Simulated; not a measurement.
## Ru(0001) / 4.5 Å vacuum / Ru(0001): how long must the leads be?

A convergence test of lead length for Ru(0001) / 4.5 Å vacuum / Ru(0001).

Program: an electronic-structure code. Level of theory: plane-wave DFT, PBE, PAW files; density and current solved under bias between two reservoirs (Landauer), atoms on ideal sites. Results are calculated unless marked as measured.

### Step 1. The structure

The cell holds 18 atoms: 18 Ru. Its edges and angles: a = 2.706 Å, b = 2.706 Å, c = 52.755 Å, α = 90.0°, β = 90.0°, γ = 120.0°. It derives from Ru. Regions: left lead, 9 atoms (9 Ru); right lead, 9 atoms (9 Ru). Vacuum lies along c.

### Step 2. Leads of 17.1 Å

The density is solved on a 8×8 mesh with one point along the slab's normal, since vacuum closes the cell; the transmission takes a finer 18×18 mesh, because tunnelling weighs small parts of the zone. The current is taken at 300 K, and the energy step of 0.036 eV resolves that Fermi function; the density is filled with the wider smearing of 0.1 eV, which the coarser mesh needs. The outer part of each lead acts as a reservoir. Here each lead spans 17.1 Å between its outer planes; longer leads screen the junction better and cost more bands and plane waves.

File input.yaml:

```yaml
crystal:
  lattice:
    - [2.7058, 0.0, 0.0]
    - [-1.3529, 2.3432915376, 0.0]
    - [0.0, 0.0, 52.7552]
  atoms:
    - { symbol: Ru, position: [0.3333333333, 0.6666666667, 0.1326883416] }
    - { symbol: Ru, position: [0.6666666667, 0.3333333333, 0.1732710709] }
    - { symbol: Ru, position: [0.3333333333, 0.6666666667, 0.2138538002] }
    - { symbol: Ru, position: [0.6666666667, 0.3333333333, 0.2544365295] }
    - { symbol: Ru, position: [0.3333333333, 0.6666666667, 0.2950192588] }
    - { symbol: Ru, position: [0.6666666667, 0.3333333333, 0.3356019881] }
    - { symbol: Ru, position: [0.3333333333, 0.6666666667, 0.3761847173] }
    - { symbol: Ru, position: [0.6666666667, 0.3333333333, 0.4167674466] }
    - { symbol: Ru, position: [0.3333333333, 0.6666666667, 0.4573501759] }
    - { symbol: Ru, position: [0.3333333333, 0.6666666667, 0.5426498241] }
    - { symbol: Ru, position: [0.6666666667, 0.3333333333, 0.5832325534] }
    - { symbol: Ru, position: [0.3333333333, 0.6666666667, 0.6238152827] }
    - { symbol: Ru, position: [0.6666666667, 0.3333333333, 0.6643980119] }
    - { symbol: Ru, position: [0.3333333333, 0.6666666667, 0.7049807412] }
    - { symbol: Ru, position: [0.6666666667, 0.3333333333, 0.7455634705] }
    - { symbol: Ru, position: [0.3333333333, 0.6666666667, 0.7861461998] }
    - { symbol: Ru, position: [0.6666666667, 0.3333333333, 0.8267289291] }
    - { symbol: Ru, position: [0.3333333333, 0.6666666667, 0.8673116584] }
kpoints:
  mp_grid: { grid: [8, 8, 1] }
hamiltonian:
  xc: pbe
scf:
  occupations: { method: fermi_dirac, width: 0.1 }
  max_iter: 80
output:
  current_voltage:
    leads: [[3, 5], [12, 14]]
    bias: [0.5]
    kmesh: [18, 18]
    de: 0.036
    electrode_ends: [8, 9]
  write_potential: true
  write_density: true
  volumetric_format: npy
```

Launch:

```console
$ dft run input.yaml --threads 4 --pin off --max-ram 15360MiB --backend cpu --events-out ev --progress --plain --runs-dir out
```

Numbers of over 12 decimals in the logs are rounded to 6 here.

What it wrote:

```text
Engine: dft, aarch64-unknown-linux-gnu
Pseudopotentials: kind: paw
Pseudopotential: Ru, paw, valence charge 16, recommended cutoff 420 eV (normal), Ru.paw
Functional definition: PBE
  parameter kappa = 0.804
  parameter beta = 0.066725
  exchange = pbe_x(kappa = kappa, mu = beta*pi^2/3)
  correlation = pbe_c(beta = beta)
Crystal: 18 atoms, lattice volume = 334.493 Å³
Basis set: ecut = 420 eV, 6615 PW (Γ)
Bands: 173, of which v1, the nominal top of the filled ones, is band 144 counted from 1 (143 counted from 0)
Symmetry: 12 space group operations
Space group: P-6m2 (ITA 187), of the structure as read, at distance tolerance 6.9e-5 Å
k-points: 10 of 64 (time reversal used)
Non-local potential: Ru, projectors of the file, l = 0: 3, l = 1: 2, l = 2: 2, l = 3: 1
PAW form: soft (Blöchl's): semilocal exchange-correlation on the pseudo side does not see the compensation charge
PAW one-centre angular grid: Ru, 590 points (default); XC on 64 Gauss nodes
Initial density: superposition of atomic densities (neutral atoms: chi_scale 0, normalization atom), corrected by the library's trained network
Initial wavefunctions: pseudopotential atomic-orbital guess
Functional: x = pbe(κ = 0.804, μ = 0.219515), c = pbe(β = 0.066725)
SCF iter   1: F=—  HF=-105812.755539 eV  |F-HF|=—  |Δ(HF+E_count)|=         —  Δρ=1.73e-2  dr2=2.17e1  ethr=1.77e-3  ⟨swp⟩=6.9  Hψ=6487  notcnv=0  defer=9
preconditioner: auto → LDOS  [metal: Δε(μ)=0.025 eV  Ē_g=4.778 eV  σ=0.100 eV  W_gap=0.06  n_scr=44 (ndim 8)  ℏωp=24.4 eV  f_vac=0.232  D(μ)=17.79/eV (n_scr^D=214)  β→1.0]
SCF iter   2: F=—  HF=-105812.618025 eV  |F-HF|=—  |Δ(HF+E_count)|=   1.38e-1  Δρ=6.91e-3  dr2=5.81e-1  ethr=1.77e-3  ⟨swp⟩=1.2  Hψ=1997  notcnv=0  defer=10
SCF iter   3: F=—  HF=-105812.600949 eV  |F-HF|=—  |Δ(HF+E_count)|=   1.71e-2  Δρ=2.50e-3  dr2=4.08e-2  ethr=2.02e-4  ⟨swp⟩=1.7  Hψ=2043  notcnv=0  defer=12
SCF iter   4: F=—  HF=-105812.598183 eV  |F-HF|=—  |Δ(HF+E_count)|=   2.77e-3  Δρ=3.08e-4  dr2=1.69e-3  ethr=1.42e-5  ⟨swp⟩=2.0  Hψ=2239  notcnv=0  defer=12
SCF iter   5: F=—  HF=-105812.598208 eV  |F-HF|=—  |Δ(HF+E_count)|=   2.53e-5  Δρ=1.05e-4  dr2=1.31e-4  ethr=5.87e-7  ⟨swp⟩=2.3  Hψ=2648  notcnv=0  defer=12
SCF iter   6: F=—  HF=-105812.598223 eV  |F-HF|=—  |Δ(HF+E_count)|=   1.45e-5  Δρ=5.29e-5  dr2=3.46e-5  ethr=4.54e-8  ⟨swp⟩=2.3  Hψ=2634  notcnv=0  defer=12
SCF iter   7: F=—  HF=-105812.598587 eV  |F-HF|=—  |Δ(HF+E_count)|=   3.64e-4  Δρ=2.33e-5  dr2=5.44e-6  ethr=1.20e-8  ⟨swp⟩=3.0  Hψ=3028  notcnv=0  defer=12
SCF iter   8: F=—  HF=-105812.598587 eV  |F-HF|=—  |Δ(HF+E_count)|=   1.67e-7  Δρ=6.65e-6  dr2=6.59e-7  ethr=1.89e-9  ⟨swp⟩=2.6  Hψ=2785  notcnv=0  defer=12
SCF iter   9: F=-105812.598587 eV  HF=-105812.598587 eV  |F-HF|=3.55e-8  |Δ(HF+E_count)|=   1.18e-7  Δρ=2.30e-6  dr2=5.66e-8  ethr=3.47e-11  ⟨swp⟩=7.7  Hψ=4805  notcnv=0
SCF 1 converged in 9 iterations: F = -105812.598587 eV  dr2 = 5.66e-8
  greatest PAW one-centre occupation: 0.998 electrons in one spin orbital (limit 2), on the Ru atom at site 17 (counted from 0), in its partial waves of l = 0
bias +0 V, iteration  1: dr2 1.56e-1 eV, mean Fermi level 15.8569 eV
bias +0 V, iteration  2: dr2 6.51e-3 eV, mean Fermi level 15.8625 eV
bias +0 V, iteration  3: dr2 1.09e-3 eV, mean Fermi level 15.8610 eV
bias +0 V, iteration  4: dr2 1.59e-4 eV, mean Fermi level 15.8613 eV
bias +0 V, iteration  5: dr2 7.38e-6 eV, mean Fermi level 15.8614 eV
bias +0 V, iteration  6: dr2 8.38e-7 eV, mean Fermi level 15.8614 eV
bias +0 V, iteration  7: dr2 1.23e-7 eV, mean Fermi level 15.8614 eV
bias +0 V, iteration  8: dr2 1.37e-8 eV, mean Fermi level 15.8614 eV
bias +0.5 V, iteration  1: dr2 2.63e2 eV, mean Fermi level 15.8764 eV
bias +0.5 V, iteration  2: dr2 7.40e1 eV, mean Fermi level 15.8681 eV
bias +0.5 V, iteration  3: dr2 1.28e-1 eV, mean Fermi level 15.8679 eV
bias +0.5 V, iteration  4: dr2 3.82e-2 eV, mean Fermi level 15.8651 eV
bias +0.5 V, iteration  5: dr2 2.00e-3 eV, mean Fermi level 15.8656 eV
bias +0.5 V, iteration  6: dr2 1.63e-4 eV, mean Fermi level 15.8655 eV
bias +0.5 V, iteration  7: dr2 3.56e-5 eV, mean Fermi level 15.8654 eV
bias +0.5 V, iteration  8: dr2 2.40e-6 eV, mean Fermi level 15.8654 eV
bias +0.5 V, iteration  9: dr2 9.59e-8 eV, mean Fermi level 15.8654 eV
transmission: 141 of 1406 steps passed
transmission: 282 of 1406 steps passed
[...]
transmission: 1406 of 1406 steps passed
WARN: The output density's exchange-correlation potential varies sharply where the density is thin. Do not read a vacuum level from v_tot or v_xc, or from such a field of the output density. On a cell that repeats whose density bears no net charge and no dipole along the vacuum's axis use v_es (v_loc + v_h of the components); under efield.dipole_correction with no amplitude use v_es + v_field, which holds any externa [...]
SCF converged after 9 iterations
Free energy (F): -105812.598587 eV
Harris-Foulkes:  -105812.598587 eV  (|F-HF|=3.55e-8)
Internal energy: -105812.014707 eV  (E = F + TS)
E sigma→0 (E₀):  -105812.306647 eV
Entropy (-TS):   -0.583880 eV (-32.438 meV/atom)
Fermi energy:    15.850260 eV
--- Per-component energies (eV) ---
  E_band       = -3131.424149
  E_kinetic    = 9249.009480
  E_local      = -468893.509695  (includes V_loc(G=0)·N_el)
  E_nonlocal   = 6178.133463
  E_hartree    = 229312.584361
  E_xc         = -3424.542324
  E_vxc        = -4298.677199  (∫ρ·V_xc dr)
  E_paw        = -62294.072829  (= ΣΔE_a)
  E_vpaw       = -3991.507508  (= ΣTr[D̂ρ^β])
  E_aug_tail   = -0.003503  (compensation charges beyond the density's cutoff)
  E_ewald      = 184060.386341
  E_smearing   = -0.583880  (= −TS)
  E_closure    = 0.000000  (closes the sum)
  Σ components = -105812.598587   (vs F -105812.598587, Δ=0.00e0)
--- Band table (eV; the first three rows and the last of 10) ---
  k-point 0: bands = [... 140 lower, 14.6587, 14.6587, 14.7012, 15.0385, 15.0415, 15.0415, 15.0419, 15.0419, ... 25 higher]
  k-point 1: bands = [... 140 lower, 14.3837, 14.3883, 14.5642, 14.5646, 14.6204, 14.8481, 14.8514, 14.9418, ... 25 higher]
  k-point 2: bands = [... 140 lower, 15.0791, 15.0792, 15.1432, 15.2273, 15.2683, 15.3715, 15.4202, 15.4207, ... 25 higher]
  k-point 9: bands = [... 140 lower, 16.4164, 16.4838, 16.4944, 16.5436, 16.5733, 16.5961, 16.7735, 16.7759, ... 25 higher]
--- Current–voltage curve ---
  leads      : [3, 5] from 7.00 to 24.13 and [12, 14] from 28.63 to 45.76 Å, reservoirs outside 17.90 and 34.86
  electrodes : end at 24.13 and 28.63 Å
  density    : 293 bands, filled at a thermal energy of 1.000e-1 eV; current at 300 K
  bias (V)   current (A)   every other point   every other energy   edges, levels   drop (V)   electrons moved   misfit (meV)   iterations
        +0      0.0000e0            0.0000e0             0.0000e0        0.0000e0     +0.000            0.00e0         1397.3   8
      +0.5     6.4947e-6           6.6235e-6            6.5047e-6       5.3448e-9     +0.405           5.07e-3         1402.3   9
  At 0 V the conductance is 1.6566e-5 S, 2.6127e14 S/m².
```

Run time: 4.2 min. Hardware: 4 threads of Arm Neoverse V1, shared host; peak memory 2.6 GiB; 14 min of CPU time.

Reading the cycles: dr2 is the Hartree energy of the density residual (eV), the measure of convergence; HF is the Harris–Foulkes estimate of the energy, which meets the free energy F at convergence.

The run finished; it serves as a test, and its numbers are not taken as the result.

### Step 3. Leads of 23.6 Å

Here each lead spans 23.6 Å between its outer planes; longer leads screen the junction better and cost more bands and plane waves.

System of this step: Ru(0001) / 4.5 Å vacuum / Ru(0001). The cell holds 24 atoms: 24 Ru. Its edges and angles: a = 2.706 Å, b = 2.706 Å, c = 65.601 Å, α = 90.0°, β = 90.0°, γ = 120.0°. It derives from Ru. Regions: left lead, 12 atoms (12 Ru); right lead, 12 atoms (12 Ru). Vacuum lies along c.

File input.yaml:

```yaml
crystal:
  lattice:
    - [2.7058, 0.0, 0.0]
    - [-1.3529, 2.3432915376, 0.0]
    - [0.0, 0.0, 65.6009]
  atoms:
    - { symbol: Ru, position: [0.3333333333, 0.6666666667, 0.1067058531] }
    - { symbol: Ru, position: [0.6666666667, 0.3333333333, 0.1393418383] }
    - { symbol: Ru, position: [0.3333333333, 0.6666666667, 0.1719778235] }
    - { symbol: Ru, position: [0.6666666667, 0.3333333333, 0.2046138087] }
    - { symbol: Ru, position: [0.3333333333, 0.6666666667, 0.2372497938] }
    - { symbol: Ru, position: [0.6666666667, 0.3333333333, 0.269885779] }
    - { symbol: Ru, position: [0.3333333333, 0.6666666667, 0.3025217642] }
    - { symbol: Ru, position: [0.6666666667, 0.3333333333, 0.3351577494] }
    - { symbol: Ru, position: [0.3333333333, 0.6666666667, 0.3677937345] }
    - { symbol: Ru, position: [0.6666666667, 0.3333333333, 0.4004297197] }
    - { symbol: Ru, position: [0.3333333333, 0.6666666667, 0.4330657049] }
    - { symbol: Ru, position: [0.6666666667, 0.3333333333, 0.4657016901] }
    - { symbol: Ru, position: [0.6666666667, 0.3333333333, 0.5342983099] }
    - { symbol: Ru, position: [0.3333333333, 0.6666666667, 0.5669342951] }
    - { symbol: Ru, position: [0.6666666667, 0.3333333333, 0.5995702803] }
    - { symbol: Ru, position: [0.3333333333, 0.6666666667, 0.6322062655] }
    - { symbol: Ru, position: [0.6666666667, 0.3333333333, 0.6648422506] }
    - { symbol: Ru, position: [0.3333333333, 0.6666666667, 0.6974782358] }
    - { symbol: Ru, position: [0.6666666667, 0.3333333333, 0.730114221] }
    - { symbol: Ru, position: [0.3333333333, 0.6666666667, 0.7627502062] }
    - { symbol: Ru, position: [0.6666666667, 0.3333333333, 0.7953861913] }
    - { symbol: Ru, position: [0.3333333333, 0.6666666667, 0.8280221765] }
    - { symbol: Ru, position: [0.6666666667, 0.3333333333, 0.8606581617] }
    - { symbol: Ru, position: [0.3333333333, 0.6666666667, 0.8932941469] }
kpoints:
  mp_grid: { grid: [8, 8, 1] }
hamiltonian:
  xc: pbe
scf:
  occupations: { method: fermi_dirac, width: 0.1 }
  max_iter: 80
output:
  current_voltage:
    leads: [[5, 7], [17, 19]]
    bias: [0.5]
    kmesh: [18, 18]
    de: 0.036
    electrode_ends: [11, 12]
  write_potential: true
  write_density: true
  volumetric_format: npy
```

What it wrote:

```text
[...]
Crystal: 24 atoms, lattice volume = 415.941 Å³
Basis set: ecut = 420 eV, 8217 PW (Γ)
Bands: 231, of which v1, the nominal top of the filled ones, is band 192 counted from 1 (191 counted from 0)
Symmetry: 12 space group operations
[...]
k-points: 10 of 64 (time reversal used)
[...]
SCF iter   1: F=—  HF=-141085.052475 eV  |F-HF|=—  |Δ(HF+E_count)|=         —  Δρ=1.69e-2  dr2=3.81e1  ethr=1.77e-3  ⟨swp⟩=6.8  Hψ=8457  notcnv=0  defer=8
[...]
SCF iter  10: F=-141084.857633 eV  HF=-141084.857633 eV  |F-HF|=1.35e-8  |Δ(HF+E_count)|=   1.67e-8  Δρ=8.25e-7  dr2=1.79e-8  ethr=2.60e-11  ⟨swp⟩=6.5  Hψ=5894  notcnv=0
SCF 1 converged in 10 iterations: F = -141084.857633 eV  dr2 = 1.79e-8
[...]
bias +0 V, iteration  1: dr2 2.76e-1 eV, mean Fermi level 17.3459 eV
bias +0 V, iteration  2: dr2 8.96e-3 eV, mean Fermi level 17.3495 eV
bias +0 V, iteration  3: dr2 1.91e-3 eV, mean Fermi level 17.3488 eV
bias +0 V, iteration  4: dr2 1.88e-4 eV, mean Fermi level 17.3492 eV
bias +0 V, iteration  5: dr2 6.81e-6 eV, mean Fermi level 17.3492 eV
bias +0 V, iteration  6: dr2 6.56e-7 eV, mean Fermi level 17.3492 eV
bias +0 V, iteration  7: dr2 9.21e-8 eV, mean Fermi level 17.3492 eV
bias +0.5 V, iteration  1: dr2 4.78e2 eV, mean Fermi level 17.3699 eV
bias +0.5 V, iteration  2: dr2 1.18e2 eV, mean Fermi level 17.3583 eV
bias +0.5 V, iteration  3: dr2 6.56e-1 eV, mean Fermi level 17.3535 eV
bias +0.5 V, iteration  4: dr2 1.16e-1 eV, mean Fermi level 17.3522 eV
bias +0.5 V, iteration  5: dr2 1.33e-2 eV, mean Fermi level 17.3527 eV
bias +0.5 V, iteration  6: dr2 5.20e-4 eV, mean Fermi level 17.3525 eV
bias +0.5 V, iteration  7: dr2 3.42e-4 eV, mean Fermi level 17.3524 eV
bias +0.5 V, iteration  8: dr2 2.55e-5 eV, mean Fermi level 17.3524 eV
bias +0.5 V, iteration  9: dr2 5.62e-7 eV, mean Fermi level 17.3523 eV
bias +0.5 V, iteration 10: dr2 7.17e-8 eV, mean Fermi level 17.3523 eV
transmission: 167 of 1665 steps passed
transmission: 333 of 1665 steps passed
[...]
transmission: 1665 of 1665 steps passed
[...]
SCF converged after 10 iterations
Free energy (F): -141084.857633 eV
[...]
Internal energy: -141084.135447 eV  (E = F + TS)
E sigma→0 (E₀):  -141084.496540 eV
Entropy (-TS):   -0.722186 eV (-30.091 meV/atom)
Fermi energy:    17.339561 eV
[...]
--- Band table (eV; the first three rows and the last of 10) ---
  k-point 0: bands = [... 188 lower, 16.1387, 16.3394, 16.3394, 16.3395, 16.3395, 16.3922, 16.6746, 16.6746, ... 35 higher]
  k-point 1: bands = [... 188 lower, 15.9291, 15.9303, 15.9753, 15.9756, 16.1136, 16.2319, 16.2322, 16.3437, ... 35 higher]
  k-point 2: bands = [... 188 lower, 16.6233, 16.6233, 16.6407, 16.7258, 16.7370, 16.8033, 16.8574, 16.8577, ... 35 higher]
  k-point 9: bands = [... 188 lower, 17.9337, 18.0082, 18.0094, 18.0592, 18.2603, 18.2613, 18.2949, 18.2976, ... 35 higher]
--- Current–voltage curve ---
[...]
electrodes : end at 30.55 and 35.05 Å
  density    : 407 bands, filled at a thermal energy of 1.000e-1 eV; current at 300 K
[...]
At 0 V the conductance is 1.6464e-5 S, 2.5966e14 S/m².
```

It took 7 min on 4 threads; peak memory 4.2 GiB.

Numbers from this step:

| Item | Value |
| --- | --- |
| free energy | -141084.8576 eV |
| energy at zero smearing | -141084.4965 eV |
| Fermi energy | 17.34 eV |
| conductance at 0 V | 2.60e14 S/m² |
| conductance at 0 V per cell | 0.2125 G₀ |
| current at 0.5 V | 6.47e-6 A |
| voltage drop at 0.5 V | 0.4024 V |
| cell area | 6.340 Å² |
| I/V at the lowest positive bias, per cell | 0.1669 G₀ |

Cell area 6.340 Å². Table of current through one cell, I by bias:

| bias (V) | current through one cell, I (μA) |
| --- | --- |
| 0.000 | 0 |
| 0.500 | 6.47 |

Curves for up to five of the biases; the window between the two Fermi levels is ±V/2. The transmission per spin, zone mean by energy, zero at the mean Fermi level; read off at these points:

```csv
energy (eV),0 V,0.5 V
-0.540,-,0.144
-0.504,-,0.142
-0.468,-,0.149
-0.432,-,0.147
-0.396,-,0.162
-0.360,-,0.201
-0.324,-,0.198
-0.288,0.218,0.186
-0.252,0.196,0.183
-0.216,0.204,0.193
-0.180,0.179,0.193
-0.144,0.199,0.174
-0.108,0.232,0.154
-0.072,0.233,0.145
-0.036,0.206,0.141
0.000,0.208,0.139
0.036,0.211,0.143
0.072,0.214,0.165
0.108,0.210,0.165
0.144,0.222,0.167
0.180,0.167,0.170
0.216,0.156,0.194
0.252,0.170,0.200
0.288,0.168,0.185
0.324,-,0.161
0.360,-,0.149
0.396,-,0.132
0.432,-,0.114
0.468,-,0.113
0.504,-,0.120
0.540,-,0.113
```

Open channels of the leads at 0 V, zone mean against energy, zero at the Fermi level:

```csv
energy (eV),channels left,channels right
-0.288,1.34,1.34
-0.252,1.34,1.34
-0.216,1.38,1.38
-0.180,1.41,1.41
-0.144,1.52,1.52
-0.108,1.45,1.45
-0.072,1.45,1.45
-0.036,1.43,1.43
0.000,1.41,1.41
0.036,1.41,1.41
0.072,1.41,1.41
0.108,1.41,1.41
0.144,1.40,1.40
0.180,1.28,1.28
0.216,1.30,1.30
0.252,1.30,1.30
0.288,1.27,1.27
```

The Hartree potential energy less that at 0 V, planar mean, 0.5 V by z:

```csv
z (Å),"Hartree potential energy less that at 0 V, planar mean, 0.5 V (eV)"
0.0,0.00136
2.5,0.122
5.0,0.235
7.5,0.253
10.0,0.252
12.5,0.246
15.0,0.238
17.5,0.225
20.0,0.216
22.5,0.195
25.0,0.181
27.5,0.179
30.0,0.205
32.5,0.0307
35.0,-0.219
37.5,-0.185
40.0,-0.197
42.5,-0.203
45.0,-0.211
47.5,-0.221
50.0,-0.235
52.5,-0.239
55.0,-0.244
57.5,-0.246
60.0,-0.245
62.5,-0.148
65.0,-0.0277
```

The biased cycles converged, and the potential of a lead differs from one period to the next by at most 66 meV, more than the few hundredths of an eV wanted.

[end of part 1 of 2]

[Logs are printed without paths, hosts, clocks, repeated set-up lines and the standing remarks that a program may print on its own settings, such as how far it seeks lower states.]

[Hosts, paths, dates, database ids (printed as entryN), source tags and the programs' standing remarks are cut or masked in the printed files.]
